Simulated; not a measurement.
# Random alloy of the zinc-blende GaP-GaAs line, x = 0.25 (64 atoms): geometry optimisation

Wanted: the relaxed structure of random alloy of the zinc-blende GaP-GaAs line, x = 0.25 (64 atoms) and its electronic structure.

Program: an electronic-structure code. Level of theory: Kohn-Sham DFT, PBE, PAW (set soft_2), plane waves. Results are calculated unless marked as measured.

This is a report of a sequence of runs, with most program output left out.

**1. Starting point**

The cell holds 64 atoms: 32 Ga, 24 P and 8 As. Cell: a = 11.140 Å, b = 11.140 Å, c = 11.140 Å, α = 90.0°, β = 90.0°, γ = 90.0°. It derives from GaP (zinc-blende GaP-GaAs) and GaAs, repeated 2×2×2. Zinc-blende GaP-GaAs: 64 atoms, 8 of 32 P sites given to As at random, cell and internal coordinates interpolated linearly between the end members (Vegard's rule); not relaxed, displaced by a Gaussian of 0.02 Å. Lattice constants are starting values near those of PBE.

What the set-up can't give: The host structure and its lattice constant were typed by rule, without a check against the phase diagram. Only the Γ point is sampled in the main run, in a cell whose shortest periodic width is 11 Å.

**2. Single point at the start**

The forces at the start show how far the geometry lies from a minimum of this functional.

input.yaml reads:

```yaml
crystal:
  lattice:
    - [11.14, 0.0, 0.0]
    - [0.0, 11.14, 0.0]
    - [0.0, 0.0, 11.14]
  atoms:
    - { symbol: Ga, position: [0.00292, 0.9989, 0.99905] }
    - { symbol: P, position: [0.12307, 0.12655, 0.12087] }
    - { symbol: Ga, position: [0.00313, 0.24863, 0.25057] }
    - { symbol: P, position: [0.12455, 0.37762, 0.3713] }
    - { symbol: Ga, position: [0.24942, 0.99931, 0.25204] }
    - { symbol: P, position: [0.37303, 0.12469, 0.37342] }
    - { symbol: Ga, position: [0.25008, 0.25105, 0.99802] }
    - { symbol: P, position: [0.37706, 0.37662, 0.1259] }
[... 52 atom lines left out ...]
    - { symbol: Ga, position: [0.74772, 0.50056, 0.7509] }
    - { symbol: P, position: [0.87732, 0.6248, 0.87389] }
    - { symbol: Ga, position: [0.75101, 0.75043, 0.5005] }
    - { symbol: P, position: [0.87487, 0.87708, 0.62566] }
kpoints:
  mp_grid: { grid: [1, 1, 1] }
hamiltonian:
  xc: pbe
scf:
  occupations: { method: fermi_dirac, width: 0.025 }
output:
  forces: true
```

Run with:

```sh
$ dft run input.yaml --threads 4 --pin off --max-ram 8192MiB --backend cpu --events-out ev --progress --plain --runs-dir out
```

The job ended after 15 s (4 threads of Arm Neoverse V1, shared host; peak memory 1.8 GiB; 58 s of CPU time).

Read from the output:

| Quantity | Value |
| --- | --- |
| free energy | -178061.8292 eV |
| free energy per atom | -2782.2161 eV/atom |
| SCF cycles | 9 |
| r.m.s. force component | 0.3405 eV/Å |
| longest force | 1.17 eV/Å |
| Fermi energy | 7.575 eV |

The r.m.s. force component of 0.34 eV/Å sets the starting point.

Length of the force by element:

```tsv
element	coordination	atoms	mean length of the force (eV/Å)	spread	least	most
As	all	8	0.445	0.138	0.330	0.72
Ga	all	32	0.636	0.306	0.0804	1.17
P	all	24	0.394	0.190	0.0879	0.861
```

**3. Cell and atoms relaxed**

Cell and atoms are freed together, to release stress as well as forces.

input.yaml: that of step 2 with these lines changed.

```diff
@@ -15 +15,5 @@
   forces: true
+relax:
+  f_tol: 0.04
+  max_steps: 150
+  cell: {}
```

Run time: 68 s. Hardware: 4 threads; peak memory 1.8 GiB.

The steps of the relaxation:

```tsv
step	energy less that of the first step (eV)	largest force component (eV/Å)	pressure (GPa)	volume (Å³)
1	0.0000	1.0297	0.28	1382.47
2	-0.8668	0.2677	-0.03	1384.35
3	-0.9195	0.0356	0.03	1383.10
4	-0.9210	0.0027	0.00	1383.59
5*	-0.9210	0.0027	0.00	1383.59
```

Relaxation steps marked * repeat the geometry before them on a plane-wave basis chosen anew for their cell, so energy and pressure can jump there.

```tsv
cell as run	before	after	change
a (Å)	11.140	11.143	+0.0 %
b (Å)	11.140	11.143	+0.0 %
c (Å)	11.140	11.143	+0.0 %
volume (Å³/atom)	21.60	21.62	+0.1 %
```

The atoms that moved most (Å, as changes of fractional coordinates times the final cell):

```tsv
atom	dx	dy	dz	length
Ga41	0.047	0.069	-0.069	0.108
Ga1	-0.071	0.062	0.052	0.107
Ga19	0.010	-0.014	-0.101	0.102
Ga25	-0.005	-0.100	-0.010	0.101
Ga5	0.044	0.058	-0.059	0.094
Ga9	-0.082	0.027	-0.004	0.086
Ga29	0.032	-0.050	0.061	0.085
Ga11	-0.016	0.051	0.063	0.082
```

The relaxation changed the energy by -14.4 meV/atom, and atoms moved by 0.058 Å r.m.s., 0.11 Å at most.

**4. Distances and neighbours after relaxation**

Bonds before and after, by the cutoffs listed below:

```tsv
pair	bonds before	bonds after	mean before (Å)	mean after (Å)	spread before (Å)	spread after (Å)
Ga-P	96	96	2.413	2.397	0.028	0.007
Ga-As	32	32	2.409	2.461	0.024	0.006
```

Density 4.29 g/cm³, 21.62 Å³ an atom.

Pair distribution functions g(r), in bins of 0.2 Å:

```tsv
r (Å)	total	Ga-Ga	Ga-P	Ga-As	P-P	P-As	As-As
2.30	3.19	0.00	8.50	0.00	0.00	0.00	0.00
2.50	2.73	0.00	3.54	11.25	0.00	0.00	0.00
2.70	0.00	0.00	0.00	0.00	0.00	0.00	0.00
2.90	0.00	0.00	0.00	0.00	0.00	0.00	0.00
3.10	0.00	0.00	0.00	0.00	0.00	0.00	0.00
3.30	0.00	0.00	0.00	0.00	0.00	0.00	0.00
3.50	0.00	0.00	0.00	0.00	0.00	0.00	0.00
3.70	0.00	0.00	0.00	0.00	0.00	0.00	0.00
3.90	6.05	11.06	0.00	0.00	13.65	12.15	14.20
4.10	0.61	2.24	0.00	0.00	0.00	0.35	1.06
4.30	0.00	0.00	0.00	0.00	0.00	0.00	0.00
4.50	1.78	0.00	3.88	2.58	0.00	0.00	0.00
4.70	3.06	0.00	5.79	7.08	0.00	0.00	0.00
4.90	0.00	0.00	0.00	0.00	0.00	0.00	0.00
5.10	0.00	0.00	0.00	0.00	0.00	0.00	0.00
5.30	0.00	0.00	0.00	0.00	0.00	0.00	0.00
5.50	1.22	2.21	0.00	0.00	2.67	2.60	3.34
5.70	0.44	1.11	0.00	0.00	0.79	0.36	1.08
5.90	0.12	0.00	0.30	0.06	0.00	0.00	0.00
6.10	2.67	0.00	5.28	5.51	0.00	0.00	0.00
6.30	0.01	0.00	0.02	0.00	0.00	0.00	0.00
6.50	0.00	0.00	0.00	0.00	0.00	0.00	0.00
6.70	1.41	3.26	0.00	0.00	2.58	2.25	1.12
6.90	3.02	5.60	0.00	0.00	5.98	7.58	4.75
7.10	0.55	0.00	1.11	1.00	0.00	0.00	0.00
7.30	2.08	0.00	4.14	4.25	0.00	0.00	0.00
7.50	0.00	0.00	0.00	0.00	0.00	0.00	0.00
7.70	0.07	0.23	0.00	0.00	0.06	0.00	0.00
```

Bonds by pair of elements; cutoffs follow the first minimum of g(r), held within bounds set by covalent radii, and pairs that aren't listed don't count as bonded:

```tsv
pair A-B	cutoff (Å)	bonds	mean length (Å)	spread (Å)	shortest (Å)	B about A	A about B
Ga-P	2.83	96	2.40	0.007	2.38	3	4
Ga-As	2.88	32	2.46	0.006	2.45	1	4
```

How many atoms have how many bonded neighbours:

```tsv
element	mean	4
As	4	8
Ga	4	32
P	4	24
```

Bond angles, per cent of each kind in bins of 5°:

```tsv
angle (°)	Ga-P-Ga	P-Ga-P	As-Ga-P	Ga-As-Ga	As-Ga-As
105–110	62.5	58.2	80.9	60.4	100.0
110–115	37.5	41.8	19.1	39.6	0.0
```

Bond angles (no mean is given where the spread exceeds 20°):

```tsv
angle	count	mean (°)	spread (°)
Ga-P-Ga	144	110	1
P-Ga-P	110	110	1
As-Ga-P	68	109	1
Ga-As-Ga	48	110	1
As-Ga-As	14	108	0.7
```

Rings of the network by King's shortest-path rule, up to 12 atoms, one path for each pair of neighbours; H, halogens, alkali and alkaline-earth atoms are left out, and the last column divides by all other atoms, bonded or not:

```tsv
ring size (atoms)	rings	per network atom
6	128	2
```

With the cutoffs above, all As atoms have 4, all Ga atoms have 4 and all P atoms have 4 bonded neighbours. The Ga-P-Ga angle averages 110° with a spread of 1.0°. All rings counted have 6 atoms.

**5. Single point at the relaxed geometry**

The electronic structure is read at the final geometry, in a run of its own.

input.yaml reads:

```yaml
crystal:
  lattice:
    - [11.14338, -8.0e-05, -0.00014]
    - [-8.0e-05, 11.1431, -0.00021]
    - [-0.00014, -0.00021, 11.14255]
  atoms:
    - { symbol: Ga, position: [0.99659, 0.00448, 0.00372] }
    - { symbol: P, position: [0.12512, 0.12745, 0.12506] }
    - { symbol: Ga, position: [0.00013, 0.25022, 0.24983] }
    - { symbol: P, position: [0.12612, 0.37404, 0.37283] }
    [... 54 atom lines left out ...]
    - { symbol: Ga, position: [0.49736, 0.74613, 0.75453] }
    - { symbol: As, position: [0.62599, 0.87631, 0.8772] }
    - { symbol: Ga, position: [0.75271, 0.4964, 0.75355] }
    - { symbol: P, position: [0.87505, 0.62299, 0.87734] }
    - { symbol: Ga, position: [0.74883, 0.75655, 0.49936] }
    - { symbol: P, position: [0.87285, 0.87752, 0.6252] }
kpoints:
  mp_grid: { grid: [1, 1, 1] }
hamiltonian:
  xc: pbe
scf:
  occupations: { method: fermi_dirac, width: 0.025 }
output:
  forces: true
  stress: true
  populations: true
  dos:
    method: { smearing: { sigma: 0.08 } }
    de: 0.05
    projected: { site_lists: { As: [As], Ga: [Ga], P: [P] } }
  eigenvalues: true
  write_density: true
  write_potential: true
  volumetric_format: npy
```

It took 24 s on 4 threads; peak memory 1.8 GiB; 93 s of CPU time.

Numbers from this run:

```
free energy                                      : -178062.7502 eV
free energy per atom                             : -2782.2305 eV/atom
SCF cycles                                       : 9
pressure                                         : 0.003924 GPa
r.m.s. force component                           : 0.00105 eV/Å
longest force                                    : 0.00307 eV/Å
Fermi energy                                     : 7.562 eV
gap (highest filled to lowest empty level) : 1.138 eV
spilling of the projection                       : 0.002205
```

Löwdin charges by element (they lack the spilled electrons, 0.023 e an atom on average):

```tsv
element	coordination	atoms	mean charge (e)	spread	least	most
As	all	8	-0.0443	9.0e-4	-0.0455	-0.043
Ga	all	32	0.0783	0.0026	0.0731	0.0847
P	all	24	-0.0294	0.0016	-0.0329	-0.0253
```

Density of states as counts of states in windows of 1 eV (from the Fermi level), total and the larger projections:

```tsv
from (eV)	to (eV)	total	P p	Ga p	Ga s	As p	P s
-14	-13	0.0	0.0	0.0	0.0	0.0	0.0
-13	-12	3.4	0.0	0.3	1.2	0.0	1.1
-12	-11	36.5	1.0	8.3	6.9	0.4	12.4
-11	-10	22.8	0.1	6.1	1.2	0.0	11.9
-10	-9	1.3	0.0	0.4	0.0	0.0	0.8
-9	-8	0.0	0.0	0.0	0.0	0.0	0.0
-8	-7	20.3	7.2	1.3	9.7	1.8	0.1
-7	-6	14.4	4.7	1.3	5.7	1.4	0.8
-6	-5	15.3	4.7	1.7	5.2	1.7	1.5
-5	-4	20.6	9.5	3.3	3.6	1.6	1.9
-4	-3	51.3	22.9	18.5	1.2	7.9	0.3
-3	-2	24.1	13.2	6.9	0.0	3.7	0.0
-2	-1	40.0	21.0	10.0	0.0	8.5	0.0
-1	0	6.0	3.5	0.7	0.0	1.6	0.0
0	1	11.7	0.7	2.8	4.0	0.2	2.7
1	2	22.3	3.8	7.8	5.1	1.3	1.4
2	3	35.1	6.6	10.8	6.7	2.0	3.6
3	4	19.6	4.9	8.3	2.6	1.0	0.2
```

Between -26 and -14 eV lie 320 more states.

The stored curve holds about 576 of the 656 electrons; the rest, give or take the few that broadening carries across the Fermi level, lie in deeper levels below its range.

The levels nearest the highest filled one (over half full), pooled over k-points and spins:

```tsv
level less the highest filled one (eV)	occupation
-0.944	2
-0.933	2
-0.892	2
-0.0115	2
-0.0057	2
0	2
1.14	0
1.33	0
1.33	0
1.33	0
1.34	0
1.56	0
```

Valence density in the ac plane at fractional y = 0.127, with atoms of P and As within 0.2 Å of it. It is the smooth field of the valence electrons, not physical close to the nuclei.

Values in e/Å³, 13 rows by 16 columns, each cell a mean:
```
 0  0  0  0  0  0  1  0  0  0  0  0  0  0  0  0
 0  0  0  0  0  1  0  0  0  0  0  0  0  1  0  0
 0  0  0  0  0  0  0  0  0  0  0  0  0  0  0  0
 0  0  0  0  0  0  0  0  0  0  0  0  0  0  0  0
 0  7 12  1  0  0  0  0  0  1  0  0  0  0  0  0
 0  2  4  0  0  0  0  0  0  1  1  0  0  0  0  0
 0  0  0  0  0  0  0  0  0  0  0  0  0  0  0  0
 0  0  0  0  0  1  1  0  0  0  0  0  0  1  1  0
 0  0  0  0  0  1  0  0  0  0  0  0  0  1  0  0
 0  0  0  0  0  0  0  0  0  0  0  0  0  0  0  0
 0  1  1  0  0  0  0  0  0  1  1  0  0  0  0  0
 0  1  0  0  0  0  0  0  0  1  0  0  0  0  0  0
 0  0  0  0  0  0  0  0  0  0  0  0  0  0  0  0
```
Columns run along a (11.1 Å), rows up along c (11.1 Å). Atoms in or near the plane, at fractional coordinates: P at (0.13, 0.13), P at (0.38, 0.37), As at (0.12, 0.62), P at (0.38, 0.88), P at (0.63, 0.13), P at (0.87, 0.37), P at (0.63, 0.62), P at (0.87, 0.88).

Electrostatic potential energy in the ac plane at fractional y = 0.127, with atoms of P and As within 0.2 Å of it. With pseudopotentials it is smooth inside the atoms' cores, unlike the true potential.

Ten even steps from '_' (-55 eV) to '@' (11 eV), each cell a mean:
```
@@@@@@@@@@@@@@@@@@@@@@%%%%@@@@@@@@@@@@@@@@@@@@@@@@@@%%%%%%@@@@
@@@@@@@@@@@@@@@@@@%%++----**%%@@@@@@@@@@@@@@@@@@@@##==--++%%@@
@@@@@@@@@@@@@@@@@@##::____::##@@@@@@@@@@@@@@@@@@%%==____..**@@
@@@@@@@@@@@@@@@@@@%%--__..==%%@@@@@@@@@@@@@@@@@@%%++..__::**@@
@@@@@@@@@@@@@@@@@@@@%%****%%@@@@@@@@@@@@@@@@@@@@@@%%##**##%%@@
@@@@@@@@@@@@@@@@@@@@@@@@@@@@@@@@@@@@@@@@@@@@@@@@@@@@@@@@@@@@@@
@@@@@@%%%%%%@@@@@@@@@@@@@@@@@@@@@@@@@@%%%%@@@@@@@@@@@@@@@@@@@@
@@%%####%%##%%@@@@@@@@@@@@@@@@@@@@%%++--==##@@@@@@@@@@@@@@@@@@
@@####@@@@%%##@@@@@@@@@@@@@@@@@@@@**..____==%%@@@@@@@@@@@@@@@@
@@%%##@@@@####@@@@@@@@@@@@@@@@@@@@##::__..++%%@@@@@@@@@@@@@@@@
@@@@%%######%%@@@@@@@@@@@@@@@@@@@@%%##****%%@@@@@@@@@@@@@@@@@@
@@@@@@@@@@@@@@@@@@@@@@@@@@@@@@@@@@@@@@@@@@@@@@@@@@@@@@@@@@@@@@
@@@@@@@@@@@@@@@@@@@@@@%%%%@@@@@@@@@@@@@@@@@@@@@@@@@@%%%%@@@@@@
@@@@@@@@@@@@@@@@@@%%**--==**%%@@@@@@@@@@@@@@@@@@@@##==--++%%@@
@@@@@@@@@@@@@@@@@@##::____::##@@@@@@@@@@@@@@@@@@%%==____..**@@
@@@@@@@@@@@@@@@@@@%%--____--%%@@@@@@@@@@@@@@@@@@%%++..__::**@@
@@@@@@@@@@@@@@@@@@@@##****##@@@@@@@@@@@@@@@@@@@@@@%%****##%%@@
@@@@@@@@@@@@@@@@@@@@@@@@@@@@@@@@@@@@@@@@@@@@@@@@@@@@@@@@@@@@@@
@@@@@@%%%%@@@@@@@@@@@@@@@@@@@@@@@@@@@@%%%%@@@@@@@@@@@@@@@@@@@@
@@@@**----++%%@@@@@@@@@@@@@@@@@@@@%%++--==##@@@@@@@@@@@@@@@@@@
@@%%--____..##@@@@@@@@@@@@@@@@@@@@**..____==%%@@@@@@@@@@@@@@@@
@@%%==____--##@@@@@@@@@@@@@@@@@@@@##::__..++%%@@@@@@@@@@@@@@@@
@@@@%%****##@@@@@@@@@@@@@@@@@@@@@@%%##**##%%@@@@@@@@@@@@@@@@@@
@@@@@@@@@@@@@@@@@@@@@@@@@@@@@@@@@@@@@@@@@@@@@@@@@@@@@@@@@@@@@@
```
Columns run along a (11.1 Å; values clipped at the 3rd and 97th percentile), rows up along c (11.1 Å). Atoms in or near the plane, at fractional coordinates: P at (0.13, 0.13), P at (0.38, 0.37), As at (0.12, 0.62), P at (0.38, 0.88), P at (0.63, 0.13), P at (0.87, 0.37), P at (0.63, 0.62), P at (0.87, 0.88).

Mean Löwdin charges: As -0.04, Ga +0.08, P -0.03 e. Charges this small depend on the projection, at times even in sign.

A closer look about As20, one of the 8 As atoms: 17 atoms, nearest first, numbered in the order of the input, with positions taken from that point.

```tsv
atom	x	y	z	distance (Å)	bonds	Löwdin charge (e)
As20	0.00	0.00	0.00	0.00	4	-0.04
Ga19	-1.39	-1.41	-1.44	2.45	4	0.07
Ga5	1.43	1.43	-1.40	2.46	4	0.08
Ga31	1.43	-1.45	1.38	2.46	4	0.08
Ga9	-1.46	1.39	1.42	2.46	4	0.08
P24	2.80	-0.01	-2.74	3.92	4	-0.03
P2	0.00	2.80	-2.75	3.92	4	-0.03
P56	-2.80	0.00	-2.75	3.93	4	-0.03
P18	0.01	-2.82	-2.76	3.95	4	-0.03
P38	-2.81	2.79	0.02	3.96	4	-0.03
P6	2.81	2.80	0.01	3.97	4	-0.03
As54	-2.80	-2.81	0.01	3.97	4	-0.05
As32	2.81	0.00	2.81	3.97	4	-0.04
P22	2.80	-2.82	0.00	3.98	4	-0.03
As10	-0.01	2.81	2.82	3.98	4	-0.04
P64	-2.81	0.01	2.82	3.98	4	-0.03
As26	0.00	-2.83	2.83	4.01	4	-0.04
```

The column of bonds counts only the pairs Ga-P within 2.83 Å, Ga-As within 2.88 Å; other neighbours, such as metal atoms beside each other in a compound, aren't counted, and periodic images can show an atom twice.

**6. K-mesh 2×2×2**

Large cells are often run on few k-points; this run checks whether the reference had enough.

input.yaml: that of step 5 with these lines changed.

```diff
@@ -8,3 +8,3 @@
 kpoints:
-  mp_grid: { grid: [1, 1, 1] }
+  mp_grid: { grid: [2, 2, 2] }
 hamiltonian:
@@ -22,4 +22 @@
   eigenvalues: true
-  write_density: true
-  write_potential: true
-  volumetric_format: npy
```

Run time: 3.7 min. Hardware: 4 threads; peak memory 6.1 GiB; 14 min of CPU time.

The program notes that it cut back its work space to fit the memory limit.

Geometry and reference: those of the single point at the relaxed geometry.

Forces differ from those of the single point at the relaxed geometry by 9.7 meV/Å r.m.s.; the energy by -79 meV/atom, the pressure by -0.30 GPa and the gap by +0.013 eV. It took 3.7 min and 8 cycles; the reference's time can't be set against it, since the two runs asked for unlike analyses.

[end of part 1 of 2]

[Logs are printed without paths, hosts, clocks, repeated set-up lines and the standing remarks that a program may print on its own settings, such as how far it seeks lower states.]

[Hosts, paths, dates, database ids (printed as entryN), source tags and the programs' standing remarks are cut or masked in the printed files.]
